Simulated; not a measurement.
Entries from a set of simulations; values are calculated unless marked as measured.

## CsSe4Cl (built on the sites of a database entry of CsClO4): relaxing the cell for a phonon run

The structure is cubic, space group F-43m (No. 216). Conventional cell: a = 9.832 Å, b = 9.832 Å, c = 9.832 Å, α = 90.00°, β = 90.00°, γ = 90.00°. Cs has 12 Se at 4.02 Å nearest. Nearest to Cl lie 4 Se at 2.57 Å. Nearest to Se lie 1 Cl at 2.57 Å and 3 Se at 2.75 Å and 3 Cs at 4.02 Å. Farther neighbours and most contacts between anions are not listed.

```yaml
method: DFT PBEsol, scalar-relativistic, plane waves, PAW
program: unnamed code
settings_of_one_run: cutoff 420 eV, 6×6×6 k-mesh, Methfessel-Paxton occupations, smearing width 0.2 eV
cost: 4 runs, 19 s in all on 8 threads of Intel Xeon Platinum 8488C (Sapphire Rapids), shared host (the runs of this entry)
notes: The structure was built from a prototype and need not be the compound’s stable phase. Spin-orbit coupling is left out, which can matter for the heavy elements here. The starting cell was built on a prototype and not taken from a measurement, so the phase need not exist.
space_group_after_relaxation_within_0p01_a: F-43m
lattice_constant_a: 9.832 Å
lattice_constant_b: 9.832 Å
lattice_constant_c: 9.832 Å
volume_per_atom: 39.6 Å³
```

The largest force component left is 0.42 meV/Å and the pressure is 0.002 GPa, within the tolerances set. The cell now holds 39.60 Å³/atom. The relaxation keeps the symmetry of its start, so it says nothing on stability against lower symmetry.

[Logs are printed without paths, hosts, clocks, repeated set-up lines and the standing remarks that a program may print on its own settings, such as how far it seeks lower states.]

[Hosts, paths, dates, database ids (printed as entryN), source tags and the programs' standing remarks are cut or masked in the printed files.]
